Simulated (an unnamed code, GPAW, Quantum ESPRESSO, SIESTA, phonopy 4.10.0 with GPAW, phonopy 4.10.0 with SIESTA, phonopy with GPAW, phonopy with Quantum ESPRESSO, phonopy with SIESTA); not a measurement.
# KTaS3 (Pm-3m): frozen phonons in the unit cell, part 2 of 2

Wanted: relaxed cell and Γ modes of KTaS3 (Pm-3m), from more than one program.

Quantum ESPRESSO 7.5; DFT LDA, scalar-relativistic, plane waves, JTH PAW pseudopotentials (first level; the others are named where they enter).

So far, highest optical zone-centre mode (no LO-TO term) (cm⁻¹): step 5 (from forces to phonons, Quantum ESPRESSO LDA (own cell)) 360.

The structure was built from a prototype and need not be the compound's stable phase.

## Step 7: Forces on displaced atoms, GPAW LDA (own cell)

Level of this step: DFT LDA, scalar-relativistic, plane waves, GPAW PAW setups (GPAW).

Contents of forces.py:

```python
import os
import numpy as np
from ase.io import read, write
from gpaw import GPAW, PW, FermiDirac
from glob import glob
from ase.parallel import parprint, world

def calculator(label):
    return GPAW(mode=PW(500), xc='LDA', kpts={'size': (8, 8, 8), 'gamma': True}, occupations=FermiDirac(0.1),
                convergence={'forces': 1e-4, 'density': 1e-7}, maxiter=200, txt=label + '.txt')

forces = []
for name in sorted(glob('POSCAR-*')):
    atoms = read(name, format='vasp')
    atoms.calc = calculator(name.replace('POSCAR', 'disp'))
    forces.append(atoms.get_forces())
    parprint(name, 'energy', round(atoms.get_potential_energy(), 6), 'eV  largest force', round(float(abs(forces[-1]).max()), 5), 'eV/A', flush=True)
if world.rank == 0:
    np.save('forces.npy', np.array(forces))
```

Contents of POSCAR:

```
K  Ta S 
 1.0000000000000000
     4.7652820999999976    0.0000000000000000    0.0000000000000000
     0.0000000000000000    4.7652820999999976    0.0000000000000000
     0.0000000000000000    0.0000000000000000    4.7652820999999976
 K   Ta  S  
   1   1   3
Direct
  0.0000000000000000  0.0000000000000000  0.0000000000000000
  0.5000000000000000  0.5000000000000000  0.5000000000000000
  0.5000000000000000  0.5000000000000000  0.0000000000000000
  0.5000000000000000  0.0000000000000000  0.5000000000000000
  0.0000000000000000  0.5000000000000000  0.5000000000000000
```

Contents of displace.py:

```python
import phonopy
from phonopy.interface.calculator import read_crystal_structure, write_supercells_with_displacements

cell, info = read_crystal_structure('POSCAR', interface_mode='vasp')
ph = phonopy.Phonopy(cell, supercell_matrix=[1, 1, 1], primitive_matrix='P')
ph.generate_displacements(distance=0.01)
write_supercells_with_displacements('vasp', ph.supercell, ph.supercells_with_displacements)
ph.save('phonopy_disp.yaml')
print(len(ph.supercells_with_displacements), 'displaced supercells of', len(ph.supercell), 'atoms')
```

Command:

```
$ python displace.py
$ mpirun -n 2 gpaw python forces.py
```

What it wrote:

```text
POSCAR-001 energy -31.591497 eV  largest force 0.01055 eV/A
POSCAR-002 energy -31.591405 eV  largest force 0.05322 eV/A
POSCAR-003 energy -31.591183 eV  largest force 0.0887 eV/A
```

Worked out from the results:

```yaml
net_force_left_over_by_displaced_cell: 1.00e-5, 0, 0 eV/Å
```

The largest force components lie between 0.011 and 0.089 eV/Å.

## Step 8: Force constants by phonopy, GPAW LDA (own cell)

Contents of phonons.py:

```python
import numpy as np
import phonopy

ph = phonopy.load('phonopy_disp.yaml', produce_fc=False, is_nac=False)
f = np.load('forces.npy')
ph.forces = f - f.mean(axis=1, keepdims=True)
ph.produce_force_constants()
ph.symmetrize_force_constants()
ph.run_qpoints([[0, 0, 0]])
print('THz', np.round(ph.qpoints.frequencies[0], 3))
ph.set_irreps([0, 0, 0], degeneracy_tolerance=0.05)
ph.show_irreps()
```

Command:

```
$ python phonons.py
```

What it wrote:

```text
THz [-0.    -0.     0.     2.039  2.039  2.039  3.32   3.32   3.32   3.716
  3.716  3.716 10.708 10.708 10.708]

-------------------------------
  Irreducible representations
-------------------------------
q-point: [0. 0. 0.]
Point group: m-3m
Point group at q-point: m-3m

Original rotation matrices:

     1         2         3         4         5         6
 --------  --------  --------  --------  --------  --------
  1  0  0  -1  0  0   0 -1  0   0  1  0  -1  0  0   1  0  0
  0  1  0   0 -1  0   1  0  0  -1  0  0   0 -1  0   0  1  0
  0  0  1   0  0 -1   0  0  1   0  0 -1   0  0  1   0  0 -1

     7         8         9        10        11        12
 --------  --------  --------  --------  --------  --------
  0  1  0   0 -1  0   1  0  0  -1  0  0   0 -1  0   0  1  0
 -1  0  0   1  0  0   0 -1  0   0  1  0  -1  0  0   1  0  0
  0  0  1   0  0 -1   0  0 -1   0  0  1   0  0 -1   0  0  1

    13        14        15        16        17        18
 --------  --------  --------  --------  --------  --------
 -1  0  0   1  0  0   0  1  0   0 -1  0   0  0  1   0  0 -1
  0  1  0   0 -1  0   1  0  0  -1  0  0   1  0  0  -1  0  0
  0  0 -1   0  0  1   0  0 -1   0  0  1   0  1  0   0 -1  0

    19        20        21        22        23        24
 --------  --------  --------  --------  --------  --------
  0  0  1   0  0 -1   0  0  1   0  0 -1   0  0  1   0  0 -1
  0 -1  0   0  1  0  -1  0  0   1  0  0   0  1  0   0 -1  0
  1  0  0  -1  0  0   0 -1  0   0  1  0  -1  0  0   1  0  0

    25        26        27        28        29        30
 --------  --------  --------  --------  --------  --------
  0  0 -1   0  0  1   0  0 -1   0  0  1   0  0 -1   0  0  1
  1  0  0  -1  0  0   0 -1  0   0  1  0  -1  0  0   1  0  0
  0 -1  0   0  1  0  -1  0  0   1  0  0   0  1  0   0 -1  0

    31        32        33        34        35        36
 --------  --------  --------  --------  --------  --------
  0  0 -1   0  0  1   0  1  0   0 -1  0   1  0  0  -1  0  0
[...]
37        38        39        40        41        42
 --------  --------  --------  --------  --------  --------
[...]
43        44        45        46        47        48
 --------  --------  --------  --------  --------  --------
[...]
Transformation matrix:

 1.000  0.000  0.000
 0.000  1.000  0.000
 0.000  0.000  1.000

Rotation matrices after transformation matrix:

     E         i        C4        S4       C4^2       sgh
 --------  --------  --------  --------  --------  --------
[...]
C4        S4       C4^2       sgh       C2        sgd
 --------  --------  --------  --------  --------  --------
[...]
C4^2       sgh       C2        sgd       C3        S6
 --------  --------  --------  --------  --------  --------
[...]
C2        sgd       C3        S6        C4        S4
 --------  --------  --------  --------  --------  --------
[...]
C3        S6        C2        sgd       C3        S6
 --------  --------  --------  --------  --------  --------
[...]
C4        S4        C3        S6        C4        S4
 --------  --------  --------  --------  --------  --------
[...]
0  1  0   0 -1  0   0  0  1   0  0 -1   0  0  1   0  0 -1
  1  0  0  -1  0  0   1  0  0  -1  0  0   0 -1  0   0  1  0

    C3        S6        C2        sgd       C3        S6
 --------  --------  --------  --------  --------  --------
  0 -1  0   0  1  0  -1  0  0   1  0  0   0 -1  0   0  1  0
  0  0  1   0  0 -1   0  0  1   0  0 -1   0  0 -1   0  0  1
 -1  0  0   1  0  0   0  1  0   0 -1  0   1  0  0  -1  0  0

    C2        sgd       C3        S6        C4        S4
 --------  --------  --------  --------  --------  --------
 -1  0  0   1  0  0   0  1  0   0 -1  0   1  0  0  -1  0  0
  0  0 -1   0  0  1   0  0 -1   0  0  1   0  0 -1   0  0  1
  0 -1  0   0  1  0  -1  0  0   1  0  0   0  1  0   0 -1  0

Character table:

  1 (  -0.000): T1u
    ( 3,   0.0) ( 3, 180.0) ( 1,   0.0) ( 1, 180.0) ( 1, 180.0) ( 1,   0.0)
    ( 1,   0.0) ( 1, 180.0) ( 1, 180.0) ( 1,   0.0) ( 1, 180.0) ( 1,   0.0)
    ( 1, 180.0) ( 1,   0.0) ( 1, 180.0) ( 1,   0.0) ( 0,   0.0) ( 0,   0.0)
    ( 1, 180.0) ( 1,   0.0) ( 0,   0.0) ( 0,   0.0) ( 1,   0.0) ( 1, 180.0)
    ( 0,   0.0) ( 0,   0.0) ( 1, 180.0) ( 1,   0.0) ( 0,   0.0) ( 0,   0.0)
    ( 1,   0.0) ( 1, 180.0) ( 0,   0.0) ( 0,   0.0) ( 1,   0.0) ( 1, 180.0)
    ( 0,   0.0) ( 0,   0.0) ( 1, 180.0) ( 1,   0.0) ( 0,   0.0) ( 0,   0.0)
    ( 1, 180.0) ( 1,   0.0) ( 0,   0.0) ( 0,   0.0) ( 1,   0.0) ( 1, 180.0)

  4 (   2.039): T1u
    ( 3,   0.0) ( 3, 180.0) ( 1,   0.0) ( 1, 180.0) ( 1, 180.0) ( 1,   0.0)
    ( 1,   0.0) ( 1, 180.0) ( 1, 180.0) ( 1,   0.0) ( 1, 180.0) ( 1,   0.0)
    ( 1, 180.0) ( 1,   0.0) ( 1, 180.0) ( 1,   0.0) ( 0,   0.0) ( 0,   0.0)
    ( 1, 180.0) ( 1,   0.0) ( 0,   0.0) ( 0,   0.0) ( 1,   0.0) ( 1, 180.0)
    ( 0,   0.0) ( 0,   0.0) ( 1, 180.0) ( 1,   0.0) ( 0,   0.0) ( 0,   0.0)
    ( 1,   0.0) ( 1, 180.0) ( 0,   0.0) ( 0,   0.0) ( 1,   0.0) ( 1, 180.0)
    ( 0,   0.0) ( 0,   0.0) ( 1, 180.0) ( 1,   0.0) ( 0,   0.0) ( 0,   0.0)
    ( 1, 180.0) ( 1,   0.0) ( 0,   0.0) ( 0,   0.0) ( 1,   0.0) ( 1, 180.0)

  7 (   3.320): T1u
[...]
10 (   3.716): T2u
[...]
13 (  10.708): T1u
    ( 3,   0.0) ( 3, 180.0) ( 1,   0.0) ( 1, 180.0) ( 1, 180.0) ( 1,   0.0)
    ( 1,   0.0) ( 1, 180.0) ( 1, 180.0) ( 1,   0.0) ( 1, 180.0) ( 1,   0.0)
    ( 1, 180.0) ( 1,   0.0) ( 1, 180.0) ( 1,   0.0) ( 0,   0.0) ( 0,   0.0)
    ( 1, 180.0) ( 1,   0.0) ( 0,   0.0) ( 0,   0.0) ( 1,   0.0) ( 1, 180.0)
    ( 0,   0.0) ( 0,   0.0) ( 1, 180.0) ( 1,   0.0) ( 0,   0.0) ( 0,   0.0)
    ( 1,   0.0) ( 1, 180.0) ( 0,   0.0) ( 0,   0.0) ( 1,   0.0) ( 1, 180.0)
    ( 0,   0.0) ( 0,   0.0) ( 1, 180.0) ( 1,   0.0) ( 0,   0.0) ( 0,   0.0)
    ( 1, 180.0) ( 1,   0.0) ( 0,   0.0) ( 0,   0.0) ( 1,   0.0) ( 1, 180.0)
```

Numbers from this step:

```yaml
highest_optical_zone_centre_mode_no_lo_to_term: 357.2 cm⁻¹
lowest_optical_zone_centre_mode: 68.01 cm⁻¹
```

No LO-TO term; unit eigenvectors of the mass-weighted matrix. The modes at Γ (shares of kinetic energy by element, %):

| mode | frequency (cm⁻¹) | symmetry | K % | Ta % | S % |
| --- | --- | --- | --- | --- | --- |
| 1 | 0.0 | T1u | 12 | 57 | 30 |
| 2 | 0.0 | T1u | 12 | 57 | 30 |
| 3 | 0.0 | T1u | 12 | 57 | 30 |
| 4 | 68.0 | T1u | 45 | 36 | 19 |
| 5 | 68.0 | T1u | 45 | 36 | 19 |
| 6 | 68.0 | T1u | 45 | 36 | 19 |
| 7 | 110.7 | T1u | 43 | 4 | 53 |
| 8 | 110.7 | T1u | 43 | 4 | 53 |
| 9 | 110.7 | T1u | 43 | 4 | 53 |
| 10 | 123.9 | T2u | 0 | 0 | 100 |
| 11 | 123.9 | T2u | 0 | 0 | 100 |
| 12 | 123.9 | T2u | 0 | 0 | 100 |
| 13 | 357.2 | T1u | 0 | 2 | 98 |
| 14 | 357.2 | T1u | 0 | 2 | 98 |
| 15 | 357.2 | T1u | 0 | 2 | 98 |

The highest optical mode goes from 360.1 cm⁻¹ in the first level to 357.2 cm⁻¹, in a cell 0.1 % smaller.

## Step 9: The two compared: Quantum ESPRESSO LDA JTH PAW 40 (own cell) and GPAW LDA 500 (own cell)

Modes are matched by rank at each shared wavevector, so modes of unlike symmetry can be paired where their order differs.

Numbers from this step:

```
root-mean-square difference : 2.51 cm⁻¹
largest difference          : 2.97 cm⁻¹
```

Mode numbers are those of the first run; the acoustic modes at Γ are left out. Frequencies side by side, by row:

| q (reciprocal lattice) | mode | Quantum ESPRESSO LDA JTH PAW 40 (own cell) (cm⁻¹) | GPAW LDA 500 (own cell) (cm⁻¹) |
| --- | --- | --- | --- |
| 0 0 0 | 4 | 70.83 | 68.01 |
| 0 0 0 | 5 | 70.83 | 68.01 |
| 0 0 0 | 6 | 70.83 | 68.01 |
| 0 0 0 | 7 | 113.7 | 110.7 |
| 0 0 0 | 8 | 113.7 | 110.7 |
| 0 0 0 | 9 | 113.7 | 110.7 |
| 0 0 0 | 10 | 124.3 | 123.9 |
| 0 0 0 | 11 | 124.3 | 123.9 |
| 0 0 0 | 12 | 124.3 | 123.9 |
| 0 0 0 | 13 | 360.1 | 357.2 |
| 0 0 0 | 14 | 360.1 | 357.2 |
| 0 0 0 | 15 | 360.1 | 357.2 |

The largest difference on the solved modes is 3.0 cm⁻¹, 0.82 % of the first level's highest frequency.

## Step 10: Forces on displaced atoms, SIESTA LDA SZP

Strictly confined atomic orbitals (SZP) keep the basis small; forces then carry an error of the basis and a ripple from the real-space grid.

This step: DFT LDA, numerical atomic orbitals (SZP), PseudoDojo norm-conserving pseudopotentials converted to PSML (SIESTA 5.4.2).

Contents of forces.py:

```python
import os
import numpy as np
from ase.io import read, write
from ase.units import Rydberg
from ase.calculators.siesta import Siesta
from ase.calculators.siesta.parameters import Species
from glob import glob

def calculator(label):
    return Siesta(label='siesta', directory=label, command='mpirun -n 2 siesta < PREFIX.fdf > PREFIX.out', xc='PW92', basis_set='SZP',
                  energy_shift=0.005 * Rydberg, mesh_cutoff=800 * Rydberg, spin='non-polarized', pseudo_path=os.path.abspath('pseudo'), symlink_pseudos=True,
                  species=[Species(symbol=e, basis_set='SZP', pseudopotential=e + '.psml') for e in ['K', 'Ta', 'S']],
                  fdf_arguments={'kgrid.MonkhorstPack': ['8 0 0 0.0', '0 8 0 0.0', '0 0 8 0.0'], 'SCF.DM.Tolerance': 1e-6, 'MaxSCFIterations': 200, 'SCF.MustConverge': True,
                                 'ElectronicTemperature': '0.1 eV', 'SCF.Mixer.Weight': 0.2, 'SCF.Mixer.History': 8, 'Diag.ParallelOverK': True,
                                 'Grid.CellSampling': ['0.5 0.5 0.0', '0.5 0.0 0.5', '0.0 0.5 0.5']})

forces = []
for name in sorted(glob('POSCAR-*')):
    atoms = read(name, format='vasp')
    atoms.calc = calculator(name.replace('POSCAR', 'disp'))
    forces.append(atoms.get_forces())
    print(name, 'energy', round(atoms.get_potential_energy(), 6), 'eV  largest force', round(float(abs(forces[-1]).max()), 5), 'eV/A', flush=True)
np.save('forces.npy', np.array(forces))
```

Contents of POSCAR:

```
K  Ta S 
 1.0000000000000000
     4.7668851000000005    0.0000000000000000    0.0000000000000000
     0.0000000000000000    4.7668851000000005    0.0000000000000000
     0.0000000000000000    0.0000000000000000    4.7668851000000005
 K   Ta  S  
   1   1   3
Direct
  0.0000000000000000  0.0000000000000000  0.0000000000000000
  0.4999999999999999  0.4999999999999999  0.4999999999999999
  0.4999999999999999  0.4999999999999999  0.0000000000000000
  0.4999999999999999  0.0000000000000000  0.4999999999999999
  0.0000000000000000  0.4999999999999999  0.4999999999999999
```

displace.py is that of step 7.

Command:

```
$ python displace.py
$ python forces.py
```

What it wrote:

```text
POSCAR-001 energy -3492.562998 eV  largest force 0.01395 eV/A
POSCAR-002 energy -3492.562876 eV  largest force 0.07653 eV/A
POSCAR-003 energy -3492.562633 eV  largest force 0.10909 eV/A
```

Numbers from this step:

- net force left over, by displaced cell: 0, 2.60e-4, 3.80e-4 eV/Å

The largest force components lie between 0.014 and 0.11 eV/Å.

## Step 11: Force constants by phonopy, SIESTA LDA SZP

phonons.py is that of step 8.

Command:

```
$ python phonons.py
```

What it wrote:

```text
THz [-0.     0.     0.     1.95   1.95   1.95   3.804  3.804  3.804  4.019
  4.019  4.019 11.725 11.725 11.725]

-------------------------------
  Irreducible representations
-------------------------------
q-point: [0. 0. 0.]
Point group: m-3m
Point group at q-point: m-3m

Original rotation matrices:

     1         2         3         4         5         6
 --------  --------  --------  --------  --------  --------
  1  0  0  -1  0  0   0 -1  0   0  1  0  -1  0  0   1  0  0
  0  1  0   0 -1  0   1  0  0  -1  0  0   0 -1  0   0  1  0
  0  0  1   0  0 -1   0  0  1   0  0 -1   0  0  1   0  0 -1

     7         8         9        10        11        12
 --------  --------  --------  --------  --------  --------
[...]
13        14        15        16        17        18
 --------  --------  --------  --------  --------  --------
[...]
37        38        39        40        41        42
[...]
43        44        45        46        47        48
[...]
Transformation matrix:

 1.000  0.000  0.000
 0.000  1.000  0.000
[...]
C2        sgd       C3        S6        C4        S4
[...]
C3        S6        C2        sgd       C3        S6
[...]
C4        S4        C3        S6        C4        S4
[...]
C3        S6        C2        sgd       C3        S6
 --------  --------  --------  --------  --------  --------
[...]
C2        sgd       C3        S6        C4        S4
 --------  --------  --------  --------  --------  --------
[...]
0  0 -1   0  0  1   0  0 -1   0  0  1   0  0 -1   0  0  1
  0 -1  0   0  1  0  -1  0  0   1  0  0   0  1  0   0 -1  0

Character table:

  1 (  -0.000): T1u
    ( 3,   0.0) ( 3, 180.0) ( 1,   0.0) ( 1, 180.0) ( 1, 180.0) ( 1,   0.0)
    ( 1,   0.0) ( 1, 180.0) ( 1, 180.0) ( 1,   0.0) ( 1, 180.0) ( 1,   0.0)
    ( 1, 180.0) ( 1,   0.0) ( 1, 180.0) ( 1,   0.0) ( 0,   0.0) ( 0,   0.0)
[...]
4 (   1.950): T1u
[...]
7 (   3.804): T2u
[...]
10 (   4.019): T1u
[...]
13 (  11.725): T1u
[...]
( 0,   0.0) ( 0,   0.0) ( 1, 180.0) ( 1,   0.0) ( 0,   0.0) ( 0,   0.0)
    ( 1, 180.0) ( 1,   0.0) ( 0,   0.0) ( 0,   0.0) ( 1,   0.0) ( 1, 180.0)
```

Worked out from the results:

* highest optical zone-centre mode (no LO-TO term): 391.1 cm⁻¹
* lowest optical zone-centre mode: 65.05 cm⁻¹

No LO-TO term; unit eigenvectors of the mass-weighted matrix. Modes at Γ, with each element's share of the kinetic energy:

| mode | frequency (cm⁻¹) | symmetry | K % | Ta % | S % |
| --- | --- | --- | --- | --- | --- |
| 1 | 0.0 | T1u | 12 | 57 | 30 |
| 2 | 0.0 | T1u | 12 | 57 | 30 |
| 3 | 0.0 | T1u | 12 | 57 | 30 |
| 4 | 65.0 | T1u | 44 | 35 | 21 |
| 5 | 65.0 | T1u | 44 | 35 | 21 |
| 6 | 65.0 | T1u | 44 | 35 | 21 |
| 7 | 126.9 | T2u | 0 | 0 | 100 |
| 8 | 126.9 | T2u | 0 | 0 | 100 |
| 9 | 126.9 | T2u | 0 | 0 | 100 |
| 10 | 134.1 | T1u | 44 | 4 | 52 |
| 11 | 134.1 | T1u | 44 | 4 | 52 |
| 12 | 134.1 | T1u | 44 | 4 | 52 |
| 13 | 391.1 | T1u | 0 | 4 | 96 |
| 14 | 391.1 | T1u | 0 | 4 | 96 |
| 15 | 391.1 | T1u | 0 | 4 | 96 |

The highest optical mode goes from 360 cm⁻¹ in the first level to 391 cm⁻¹ in the same cell.

## Step 12: Side by side: Quantum ESPRESSO LDA JTH PAW 40 (own cell) and SIESTA LDA SZP

Worked out from the results:

```yaml
root_mean_square_difference: 18.83 cm⁻¹
largest_difference: 31.03 cm⁻¹
```

Optical modes, paired by symmetry label. Frequencies side by side, by row:

| q (reciprocal lattice) | mode | Quantum ESPRESSO LDA JTH PAW 40 (own cell) (cm⁻¹) | SIESTA LDA SZP (cm⁻¹) |
| --- | --- | --- | --- |
| 0 0 0 | 4 | 70.83 | 65.05 |
| 0 0 0 | 5 | 70.83 | 65.05 |
| 0 0 0 | 6 | 70.83 | 65.05 |
| 0 0 0 | 7 | 113.7 | 134.1 |
| 0 0 0 | 8 | 113.7 | 134.1 |
| 0 0 0 | 9 | 113.7 | 134.1 |
| 0 0 0 | 10 | 124.3 | 126.9 |
| 0 0 0 | 11 | 124.3 | 126.9 |
| 0 0 0 | 12 | 124.3 | 126.9 |
| 0 0 0 | 13 | 360.1 | 391.1 |
| 0 0 0 | 14 | 360.1 | 391.1 |
| 0 0 0 | 15 | 360.1 | 391.1 |

The largest difference on the solved modes is 31.0 cm⁻¹, 8.6 % of the first level's highest frequency, on a mode that goes from 360 to 391 cm⁻¹.

## Step 13: The ladder

Results are set side by side.

Optical modes at the zone centre, no LO-TO term. Levels:

| level | volume (Å³/atom) | highest (cm⁻¹) | median (cm⁻¹) | lowest optical (cm⁻¹) | imaginary modes |
| --- | --- | --- | --- | --- | --- |
| Quantum ESPRESSO LDA JTH PAW 40 (own cell) | 21.66 | 360.1 | 119 | 70.8 | 0 |
| GPAW LDA 500 (own cell) | 21.64 | 357.2 | 117.3 | 68 | 0 |
| SIESTA LDA SZP | 21.66 | 391.1 | 130.5 | 65 | 0 |

The highest mode spans 357.2 to 391.1 cm⁻¹ over the rows.

## Step 14: Summary of results

| Quantity | Value |
| --- | --- |
| space group after relaxation | Pm-3m |
| highest and lowest optical mode, Quantum ESPRESSO LDA JTH PAW 40 (own cell) | 360 and 71 cm⁻¹ |
| highest and lowest optical mode, GPAW LDA 500 (own cell) | 357 and 68 cm⁻¹ |
| highest and lowest optical mode, SIESTA LDA SZP | 391 and 65 cm⁻¹ |
| highest optical zone-centre mode (no LO-TO term) (first level) | 360.1 cm⁻¹ |

In words: With Quantum ESPRESSO LDA the optical modes of KTaS3 at the zone centre run from 71 to 360 cm⁻¹, so it is stable at Γ. In the first level's cell, SIESTA LDA SZP misses Quantum ESPRESSO LDA JTH PAW 40 by 5.2 % of its highest frequency (root mean square). Each in its own relaxed cell, GPAW LDA 500 misses Quantum ESPRESSO LDA JTH PAW 40 by 0.70 % of its highest frequency (root mean square). GPAW LDA 500 (own cell) and SIESTA LDA SZP stand 5.7 % apart by the same measure. Where modes are paired by rank, a crossing of modes can hide larger changes than these shares show. No row of the table has an imaginary mode at the zone centre; other wavevectors were not solved. These are harmonic frequencies at zero temperature: anharmonic shifts and linewidths and thermal expansion are left out. Spin-orbit coupling is left out, which can matter for the heavy elements here. In a metal the frequencies hang on the k mesh and the smearing, most of all near Kohn anomalies. The unnamed code's run uses PAW files made for PBE under another functional. The structure is a hypothetical one, built on a prototype. The electrons are smeared by 0.1 eV in the forces, which acts like an electron temperature; in a metal or semimetal, modes can move by several per cent with it and with the k mesh.

[Host names and launcher messages were left out of these logs when they were recorded.]

[Logs are printed without paths, hosts, clocks, repeated set-up lines and the standing remarks that a program may print on its own settings, such as how far it seeks lower states.]

[Hosts, paths, dates, database ids (printed as entryN), source tags and the programs' standing remarks are cut or masked in the printed files.]
